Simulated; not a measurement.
**What GeF2 (model cell, started as fluorite) distorts into**

Wanted: the energy along a soft mode of GeF2 (model cell, started as fluorite) and the structure at the end.

Calculated with an electronic-structure code; DFT PBEsol, scalar-relativistic, plane waves, PAW.

The structure was built from a prototype and need not be the compound's stable phase.

### 1. The starting structure

It takes space group Fm-3m (No. 225, cubic). The conventional cell has a = 5.453 Å, b = 5.453 Å, c = 5.453 Å, α = 90.00°, β = 90.00°, γ = 90.00°. Ge has 8 F at 2.36 Å nearest. Nearest to F lie 4 Ge at 2.36 Å. Farther neighbours and most contacts between anions are not listed.

### 2. The dispersion

The cell comes from relaxations at this level that are not shown. Stability and thermal properties need the whole zone. Linear response on a 4×4×4 q mesh gives force constants as far as a supercell of that size would, and the tensors from the zone-centre run are typed in so that the long-range dipole term is interpolated apart.

Contents of input.yaml:

```yaml
crystal:
  lattice:
    - [0.0, 2.7266772251, 2.7266772251]
    - [2.7266772251, 0.0, 2.7266772251]
    - [2.7266772251, 2.7266772251, 0.0]
  atoms:
    - { symbol: Ge, position: [0.0, 0.0, 0.0] }
    - { symbol: F, position: [0.25, 0.25, 0.25] }
    - { symbol: F, position: [0.75, 0.75, 0.75] }
kpoints:
  mp_grid: { grid: [8, 8, 8] }
hamiltonian:
  xc: pbesol
scf:
  occupations: { method: fixed }
output:
  eigenvalues: true
phonons:
  method: dfpt
  qmesh: [4, 4, 4]
  temperatures: { t_max: 1000, t_step: 50 }
  qpath:
    path:
      - [[0.0, 0.0, 0.0], [0.5, 0.0, 0.5], [0.625, 0.25, 0.625]]
      - [[0.375, 0.375, 0.75], [0.0, 0.0, 0.0], [0.5, 0.5, 0.5], [0.5, 0.25, 0.75], [0.5, 0.0, 0.5]]
    npoints: 10
  non_analytic_term:
    high_frequency_dielectric_tensor: [[3.8954, 0.0, 0.0], [0.0, 3.8954, 0.0], [0.0, 0.0, 3.8954]]
    born_effective_charges:
      - { species: Ge, tensor: [[3.5123, 0.0, 0.0], [0.0, 3.5123, 0.0], [0.0, 0.0, 3.5123]] }
      - { species: F, tensor: [[-1.7561, 0.0, 0.0], [0.0, -1.7561, 0.0], [0.0, 0.0, -1.7561]] }
      - { species: F, tensor: [[-1.7561, 0.0, 0.0], [0.0, -1.7561, 0.0], [0.0, 0.0, -1.7561]] }
    source: "zone-centre run at this cell"
```

Started as:

```
$ dft run input.yaml --threads 4 --pin off --max-ram 7168MiB --backend cpu --events-out ev --progress --plain --runs-dir out
```

Numbers of over 12 decimals in the logs are rounded to 6 here.

Log:

```text
Warning: phonons: the dynamical matrix that this run interpolates holds no multipole term above the dipole-dipole one, and a site of this crystal is no centre of inversion, so its interpolated transverse optical and acoustic branches and sound speeds can stay off near Gamma, and the density of states and the thermodynamics with them. What a run solves at a wave vector of phonons.qpoints, Gamma apart, where the deck admits one, is free of this, and under fd what a larger phonons.supercell samples
Engine: dft, aarch64-unknown-linux-gnu
Pseudopotentials: kind: paw
Pseudopotential: Ge, paw, valence charge 14, recommended cutoff 420 eV (normal), Ge.paw
Pseudopotential: F, paw, valence charge 7, recommended cutoff 420 eV (normal), F.paw
Functional definition: PBEsol
  exchange = pbesol_x
  correlation = pbesol_c
Crystal: 3 atoms, lattice volume = 40.544 Å³
Basis set: ecut = 420 eV, 821 PW (Γ), exchange–correlation on 54×54×54 points (8 copies of the dense FFT grid, shifted against one another)
Bands: 18, of which v1, the nominal top of the filled ones, is band 14 counted from 1 (13 counted from 0)
Symmetry: 48 space group operations
k-points: 29 of 512
Non-local potential: Ge, projectors of the file, l = 0: 2, l = 1: 2, l = 2: 3, l = 3: 1
Non-local potential: F, projectors of the file, l = 0: 2, l = 1: 2, l = 2: 1
PAW form: soft (Blöchl's): semilocal exchange-correlation on the pseudo side does not see the compensation charge
PAW frozen core: Ge, regenerated for the run's functional, and the local potential with it (the file was generated under x = pbe(κ = 0.804, μ = 0.219515), c = pbe(β = 0.066725))
PAW frozen core: F, regenerated for the run's functional, and the local potential with it (the file was generated under x = pbe(κ = 0.804, μ = 0.219515), c = pbe(β = 0.066725))
PAW one-centre angular grid: Ge, 590 points (default); XC on 64 Gauss nodes
PAW one-centre angular grid: F, 110 points (default); XC on 64 Gauss nodes
Initial density: superposition of atomic densities (neutral atoms: chi_scale 0, normalization atom), corrected by the library's trained network
Initial wavefunctions: pseudopotential atomic-orbital guess
Functional: x = pbesol(κ = 0.804, μ = 0.123457), c = pbesol(β = 0.046)
SCF iter   1: F=—  HF=-5854.497155 eV  |F-HF|=—  |Δ(HF+E_count)|=         —  Δρ=1.39e-2  dr2=4.97e-2  ethr=1.77e-3  ⟨swp⟩=3.9  Hψ=2104  notcnv=0  defer=38
preconditioner: auto → none  [insulator: Δε(μ)=3.585 eV  Ē_g=20.188 eV  n_scr=14 (ndim 8)  ℏωp=30.9 eV  f_vac=0.119  ε∞_Penn≈3.3]
SCF iter   2: F=—  HF=-5854.489183 eV  |F-HF|=—  |Δ(HF+E_count)|=   7.97e-3  Δρ=8.49e-3  dr2=1.94e-2  ethr=1.77e-4  ⟨swp⟩=2.0  Hψ=1087  notcnv=0  defer=44
SCF iter   3: F=—  HF=-5854.483689 eV  |F-HF|=—  |Δ(HF+E_count)|=   5.49e-3  Δρ=6.55e-4  dr2=1.24e-4  ethr=6.92e-5  ⟨swp⟩=2.0  Hψ=776  notcnv=0  defer=48
SCF iter   4: F=—  HF=-5854.483762 eV  |F-HF|=—  |Δ(HF+E_count)|=   7.30e-5  Δρ=2.03e-4  dr2=8.52e-6  ethr=4.42e-7  ⟨swp⟩=2.0  Hψ=743  notcnv=0  defer=46
SCF iter   5: F=—  HF=-5854.483775 eV  |F-HF|=—  |Δ(HF+E_count)|=   1.36e-5  Δρ=3.09e-5  dr2=1.71e-7  ethr=3.04e-8  ⟨swp⟩=2.1  Hψ=740  notcnv=0  defer=7
SCF iter   6: F=—  HF=-5854.483777 eV  |F-HF|=—  |Δ(HF+E_count)|=   1.71e-6  Δρ=6.98e-6  dr2=1.19e-8  ethr=6.10e-10  ⟨swp⟩=2.0  Hψ=925  notcnv=0
SCF iter   7: F=—  HF=-5854.483777 eV  |F-HF|=—  |Δ(HF+E_count)|=   8.78e-9  Δρ=1.21e-6  dr2=2.48e-10  ethr=4.24e-11  ⟨swp⟩=2.0  Hψ=922  notcnv=0
SCF iter   8: F=-5854.483777 eV  HF=-5854.483777 eV  |F-HF|=1.82e-12  |Δ(HF+E_count)|=  1.82e-12  Δρ=1.00e-7  dr2=1.90e-12  ethr=1.00e-12  ⟨swp⟩=5.7  Hψ=2992  notcnv=0
SCF 1 converged in 8 iterations: F = -5854.483777 eV  dr2 = 1.90e-12
  greatest PAW one-centre occupation: 0.999 electrons in one spin orbital (limit 2), on the Ge atom at site 0 (counted from 0), in its partial waves of l = 2
NSCF: frozen V_eff on 29 k-points
NSCF: frozen V_eff on 59 k-points
DFPT response loops at q = (0, 0, 0) (fractional): preconditioner auto → none (the input reference at scf.mixing.eps_inf says where Resta's filter doesn't serve); β = 0.50; Broyden in place of MSR1
NSCF: frozen V_eff on 576 k-points
DFPT response loops at q = (0, 0, 0.25) (fractional): mixed as the last ones told, above
NSCF: frozen V_eff on 300 k-points
DFPT response loops at q = (0, 0, -0.5) (fractional): preconditioner auto → Resta (q_TF=auto, 2.565 Å⁻¹)  ε∞=4.0 (no band partly filled); β = 1.00, the filter's whole step (`scf.mixing.beta` (0.50) is not read by the response loops at its default; to damp them type it under 1.00, their step now; it binds the ground state too); Broyden in place of MSR1
NSCF: frozen V_eff on 328 k-points
DFPT response loops at q = (0, 0.25, 0.25) (fractional): preconditioner auto → none (the input reference at scf.mixing.eps_inf says where Resta's filter doesn't serve); β = 0.50; Broyden in place of MSR1
NSCF: frozen V_eff on 1024 k-points
DFPT response loops at q = (0, 0.25, -0.5) (fractional): mixed as the last ones told, above
NSCF: frozen V_eff on 576 k-points
DFPT response loops at q = (0, 0.25, -0.25) (fractional): mixed as the last ones told, above
NSCF: frozen V_eff on 190 k-points
DFPT response loops at q = (0, -0.5, -0.5) (fractional): preconditioner auto → Resta (q_TF=auto, 2.565 Å⁻¹)  ε∞=4.0 (no band partly filled); β = 1.00, the filter's whole step (`scf.mixing.beta` (0.50) is not read by the response loops at its default; to damp them type it under 1.00, their step now; it binds the ground state too); Broyden in place of MSR1
NSCF: frozen V_eff on 328 k-points
DFPT response loops at q = (0.25, -0.5, -0.25) (fractional): preconditioner auto → none (the input reference at scf.mixing.eps_inf says where Resta's filter doesn't serve); β = 0.50; Broyden in place of MSR1
SCF converged after 8 iterations
Free energy (F): -5854.483777 eV
Harris-Foulkes:  -5854.483777 eV  (|F-HF|=1.82e-12)
Internal energy: -5854.483777 eV  (E = F + TS)
E sigma→0 (E₀):  -5854.483777 eV
Fermi energy:    4.910903 eV
--- Per-component energies (eV) ---
  E_band       = -231.035448
  E_kinetic    = 518.846992
  E_local      = -3404.047316  (includes V_loc(G=0)·N_el)
  E_nonlocal   = 559.353327
  E_hartree    = 1393.707958
  E_xc         = -231.304145
  E_vxc        = -265.966512  (∫ρ·V_xc dr)
  E_paw        = -2356.379707  (= ΣΔE_a)
  E_vpaw       = -426.641552  (= ΣTr[D̂ρ^β])
  E_aug_tail   = 0.003664  (compensation charges beyond the density's cutoff)
  E_ewald      = -2335.667371
  E_core_change = 1.002821  (= ΣΔE_core)
  E_smearing   = -0.000000  (= −TS)
  E_closure    = 0.000000  (closes the sum)
  Σ components = -5854.483777   (vs F -5854.483777, Δ=0.00e0)
--- Band table (eV; the first three rows and the last of 29) ---
  k-point 0: bands = [... 10 lower, 1.1081, 2.1895, 2.1895, 2.1895, 10.3325, 10.3325, 10.3325, 16.0928]
  k-point 1: bands = [... 10 lower, 1.1041, 2.1215, 2.1215, 2.8652, 10.0713, 10.4917, 10.4917, 16.7800]
  k-point 2: bands = [... 10 lower, 1.1060, 1.9483, 1.9483, 3.8885, 9.7442, 10.8869, 10.8869, 17.8994]
  k-point 28: bands = [... 10 lower, 1.1266, 2.7500, 2.7744, 4.8833, 10.3942, 10.3942, 12.0363, 14.3374]
--- Phonons (Γ-DFPT): 2 representative perturbations + reference (Σ response iterations 7) ---
  ASR residual: 2.097e-5 → 0.000e0 eV/Å²; symmetrization residual: 1.530e-7 eV/Å²
  ASR residual per site (eV/Å²): 2.10e-5 6.13e-6 6.13e-6
  Γ frequencies (cm⁻¹): -112.55 -112.55 -112.55 0.00 0.00 0.00 260.59 260.59 260.59
--- Phonons (arbitrary-q DFPT): 8 irreducible q on the 4×4×4 mesh ---
  q = [0.0000, 0.0000, 0.0000] (star 1, of the zone-centre solve; hermiticity 1.15e-7, symmetrization 1.52e-12): -112.55 -112.55 -112.55 -0.00 0.00 0.00 260.59 260.59 260.59
  q = [0.0000, 0.0000, 0.2500] (star 8, 2 solved perturbations on 288 of 512 k-point pairs; hermiticity 7.99e-7, symmetrization 1.26e-12): -115.38 -115.38 74.21 74.21 115.44 216.18 240.91 240.91 353.15
  q = [0.0000, 0.0000, -0.5000] (star 4, 2 solved perturbations on 150 of 512 k-point pairs; hermiticity 1.26e-6, symmetrization 1.21e-12): -124.53 -124.53 47.78 116.82 116.82 216.24 216.24 237.34 312.20
  q = [0.0000, 0.2500, 0.2500] (star 6, 4 solved perturbations in 528 linear systems a pass and spin channel, the states on 164 of 512 k-point pairs; hermiticity 1.22e-6, symmetrization 4.42e-13): -130.44 -130.44 56.51 56.51 160.22 193.30 229.41 229.41 370.36
  q = [0.0000, 0.2500, -0.5000] (star 24, 4 solved perturbations in 1600 linear systems a pass and spin channel, the states on 512 of 512 k-point pairs; hermiticity 8.37e-7, symmetrization 1.21e-13): -126.83 -111.73 62.59 112.44 127.13 182.58 193.56 217.66 346.27
  q = [0.0000, 0.2500, -0.2500] (star 12, 4 solved perturbations in 904 linear systems a pass and spin channel, the states on 288 of 512 k-point pairs; hermiticity 9.26e-7, symmetrization 7.38e-13): -131.90 -113.30 86.35 130.66 138.57 175.22 202.61 226.89 341.94
  q = [0.0000, -0.5000, -0.5000] (star 3, 4 solved perturbations in 308 linear systems a pass and spin channel, the states on 95 of 512 k-point pairs; hermiticity 1.65e-6, symmetrization 5.97e-13): -126.88 -126.88 24.58 91.49 91.49 176.16 176.16 230.02 359.49
  q = [0.2500, -0.5000, -0.2500] (star 6, 4 solved perturbations in 502 linear systems a pass and spin channel, the states on 164 of 512 k-point pairs; hermiticity 2.03e-6, symmetrization 7.65e-13): -118.54 66.61 69.57 72.25 72.25 185.08 185.08 193.52 348.90
  sum rule: each row above includes the acoustic sum rule's correction from the zone centre's row sums; it moved no ω² by more than (0.30 cm⁻¹)²
  mesh force constants: q→R imaginary residual 6.62e-18; ASR residual 2.097e-5 → 0.000e0 eV/Å²; symmetrization residual 3.553e-15 eV/Å²
  interpolated dispersion: 63 rows × 9 modes
  density of states and harmonic sums: on the 20×20×20 q-mesh, interpolated from the force constants of a 4×4×4 supercell (with the dipole–dipole term of supplied tensors)
  largest difference from the sums on the solved wave vectors: F 9.20e-3 eV, S 1.24e-5 and C_V 4.29e-6 eV/K
  zero-point energy: 0.077845 eV/cell   skipped modes (ω ≤ 0): 517, of them read as no rigid motion or as one in doubt: 514 (2.005e0 modes/cell left out, lowest -143.42 cm⁻¹)   left out of the sums: 2.23e-1 of the cell's modes: C_V's classical limit lies that fraction below 3 k_B per atom; for a crystal, a wire or a layer, F and S can be off by more, and a phonons.interpolated_qmesh denser along its periods is the remedy for the sampling
```

Run time: 1.8 min. Hardware: 4 threads of Arm Neoverse V1, shared host; peak memory 1.2 GiB; 6.9 min of CPU time.

Numbers from this step:

```
gap on the k-mesh                                       : 3.707 eV
volume per atom                                         : 13.51 Å³
sum-rule residual before enforcement                    : 2.10e-5 eV/Å²
lowest frequency on the path                            : -143.4 cm⁻¹
point group                                             : m-3m
highest frequency on the path or at a solved wavevector : 376 cm⁻¹
highest optical mode at the zone centre (no LO-TO term) : 260.6 cm⁻¹
lowest optical zone-centre mode                         : -112.5 cm⁻¹
lowest mode on the q mesh (acoustic modes at Γ apart)   : -131.9 cm⁻¹
```

Frequencies (cm⁻¹) solved at each irreducible wavevector; negative means imaginary. Frequencies by wavevector, by row:

```
q in reciprocal lattice units  star  mode 1  mode 2  mode 3  mode 4  mode 5  mode 6  mode 7  mode 8  mode 9
                        0 0 0     1  -112.5  -112.5  -112.5       0       0       0   260.6   260.6   260.6
                     0 0 0.25     8  -115.4  -115.4    74.2    74.2   115.4   216.2   240.9   240.9   353.1
                     0 0 -0.5     4  -124.5  -124.5    47.8   116.8   116.8   216.2   216.2   237.3   312.2
                  0 0.25 0.25     6  -130.4  -130.4    56.5    56.5   160.2   193.3   229.4   229.4   370.4
                  0 0.25 -0.5    24  -126.8  -111.7    62.6   112.4   127.1   182.6   193.6   217.7   346.3
                 0 0.25 -0.25    12  -131.9  -113.3    86.3   130.7   138.6   175.2   202.6   226.9   341.9
                  0 -0.5 -0.5     3  -126.9  -126.9    24.6    91.5    91.5   176.2   176.2     230   359.5
              0.25 -0.5 -0.25     6  -118.5    66.6    69.6    72.2    72.2   185.1   185.1   193.5   348.9
```

Interpolated from a 4×4×4 q mesh, with the LO-TO term (at Γ the limit along the path; where Γ stands inside the path, tables give the limit on arrival). The phonon branches at the labelled points (cm⁻¹):

```
    point  branch 1  branch 2  branch 3  branch 4  branch 5  branch 6  branch 7  branch 8  branch 9
        Γ      -113      -113         0         0         0       261       261       261       376
  halfway      -130      -130        56        56       160       193       229       229       370
        X      -127      -127        25        92        92       176       176       230       360
  halfway      -124      -109        37        73       107       172       184       222       357
        U      -120       -68       -41        70       140       160       198       202       352
jump to K      -120       -68       -41        70       140       160       198       202       352
  halfway      -114      -105        69       107       139       192       224       237       345
        Γ      -113      -113         0         0         0       261       261       261       376
  halfway      -115      -115        74        74       115       216       241       241       353
        L      -124      -124        48       117       117       216       216       237       312
  halfway      -117      -115        44       130       131       184       188       222       338
        W      -118        67        70        72        72       185       185       194       349
  halfway      -122       -93        45        84        96       176       184       214       354
        X      -127      -127        25        92        92       176       176       230       360
```

The phonon branches as a text plot (rows in cm⁻¹):

```
    365 |****************         **********                  ***
    344 |                *********          ***       ********
    322 |                                      *******
    300 |
    279 |
    257 |***                      *********
    235 |   ****    ***        *****      ************         **
    214 |    ** ****   *** *******          ********* ***    **
    192 |      ******  ***** ** *                   **** ******
    170 |      **    ***********                       **   *****
    149 |                 ***  **
    127 |    **  *      **   *** *           *   ********
    105 |   *          *    *   * **       ** ***        *   **
     84 |        *******   ***** *        * ** *         * ******
     62 |  *   **       ***     *****    * *    *        ****
     41 | * ***     *  *          ****    *      ********    **
     19 | **         ** *           **  **                     **
     -3 |*                            **
    -24 |                                                *
    -46 |                **                                 *
    -68 |                **                                  *
    -89 |               *                               *
   -111 |******        * ********************      *************
   -133 |      **********   ****             *******          ***
         Γ           X  U|K            Γ         L        W     X
```

Symmetry leaves 8 wavevectors to solve. The lowest mode among them, the acoustic zeros apart, lies at q = (0, 0.25, -0.25) and is imaginary, 131.9i cm⁻¹, so the energy falls along it. Between them the interpolated path dips to 143i cm⁻¹.

### 3. The mode frozen in, largest atomic shift 0 Å

The mode followed lies at q = (0, 0.25, 0.25) with frequency 130.4i cm⁻¹ and is 2-fold degenerate, one of the unstable modes though not the softest. At small amplitude the distorted cell has space group no. 63 by a symmetry search on the positions. The undistorted cell that holds it gives the zero of energy on the same k mesh.

System of this step: GeF2 (model cell, started as fluorite). It takes space group Fm-3m (No. 225, cubic). The conventional cell has a = 5.453 Å, b = 5.453 Å, c = 5.453 Å, α = 90.00°, β = 90.00°, γ = 90.00°. Nearest to Ge lie 8 F at 2.36 Å. Nearest to F lie 4 Ge at 2.36 Å. Farther neighbours and most contacts between anions are not listed.

Contents of input.yaml:

```yaml
crystal:
  lattice:
    - [0.0, -2.7266772251, -2.7266772251]
    - [0.0, 2.7266772251, -2.7266772251]
    - [10.9067089003, 0.0, 0.0]
  atoms:
    - { symbol: Ge, position: [0.5, 0.5, 0.75] }
    - { symbol: Ge, position: [0.5, 0.5, 0.25] }
    - { symbol: Ge, position: [0.0, 0.0, 0.5] }
    - { symbol: Ge, position: [0.0, 0.0, 0.0] }
    - { symbol: F, position: [0.0, 0.5, 0.875] }
    - { symbol: F, position: [0.0, 0.5, 0.375] }
    - { symbol: F, position: [0.5, 0.0, 0.625] }
    - { symbol: F, position: [0.5, 0.0, 0.125] }
    - { symbol: F, position: [0.0, 0.5, 0.125] }
    - { symbol: F, position: [0.0, 0.5, 0.625] }
    - { symbol: F, position: [0.5, 0.0, 0.875] }
    - { symbol: F, position: [0.5, 0.0, 0.375] }
kpoints:
  mp_grid: { grid: [6, 6, 2] }
hamiltonian:
  xc: pbesol
scf:
  occupations: { method: gaussian, width: 0.02 }
output:
  forces: true
  stress: true
  eigenvalues: true
```

Log:

```text
[...]
Crystal: 12 atoms, lattice volume = 162.178 Å³
Basis set: ecut = 420 eV, 3245 PW (Γ), exchange–correlation on 54×54×150 points (8 copies of the dense FFT grid, shifted against one another)
Bands: 68, of which v1, the nominal top of the filled ones, is band 56 counted from 1 (55 counted from 0)
Symmetry: 64 space group operations
[...]
k-points: 20 of 72
[...]
k-point 0: bands = [... 52 lower, 2.8624, 3.7023, 3.7023, 4.5724, 8.6179, 9.0363, 9.0363, 10.3325, ... 5 higher]
  k-point 1: bands = [... 52 lower, 2.8024, 2.8024, 4.3505, 4.3505, 8.6521, 8.6521, 9.8228, 9.8228, ... 5 higher]
  k-point 2: bands = [... 52 lower, 2.9051, 4.1392, 4.1392, 4.7185, 9.1243, 9.3343, 9.3343, 10.0019, ... 5 higher]
  k-point 19: bands = [... 52 lower, 4.7311, 4.7311, 4.7311, 4.7311, 9.1828, 9.1828, 9.1828, 9.1828, ... 5 higher]
[key lines of the parts left out:]
SCF converged after 7 iterations
Free energy (F): -23417.935986 eV
Fermi energy:    6.764432 eV
P = ⅓ Tr σ = 0.0013 GPa (0.013 kbar)
```

It took 3.5 s on 4 threads; peak memory 0.61 GiB; 13 s of CPU time.

This step gave:

| Item | Value |
| --- | --- |
| pressure | 0.001255 GPa |
| energy from the undistorted cell | 0 meV/atom |

At this level the gap is 3.71 eV on the k-mesh of the self-consistent run, which can miss the band edges.

(Part 1 of 2 ends here.)

[Logs are printed without paths, hosts, clocks, repeated set-up lines and the standing remarks that a program may print on its own settings, such as how far it seeks lower states.]

[Hosts, paths, dates, database ids (printed as entryN), source tags and the programs' standing remarks are cut or masked in the printed files.]
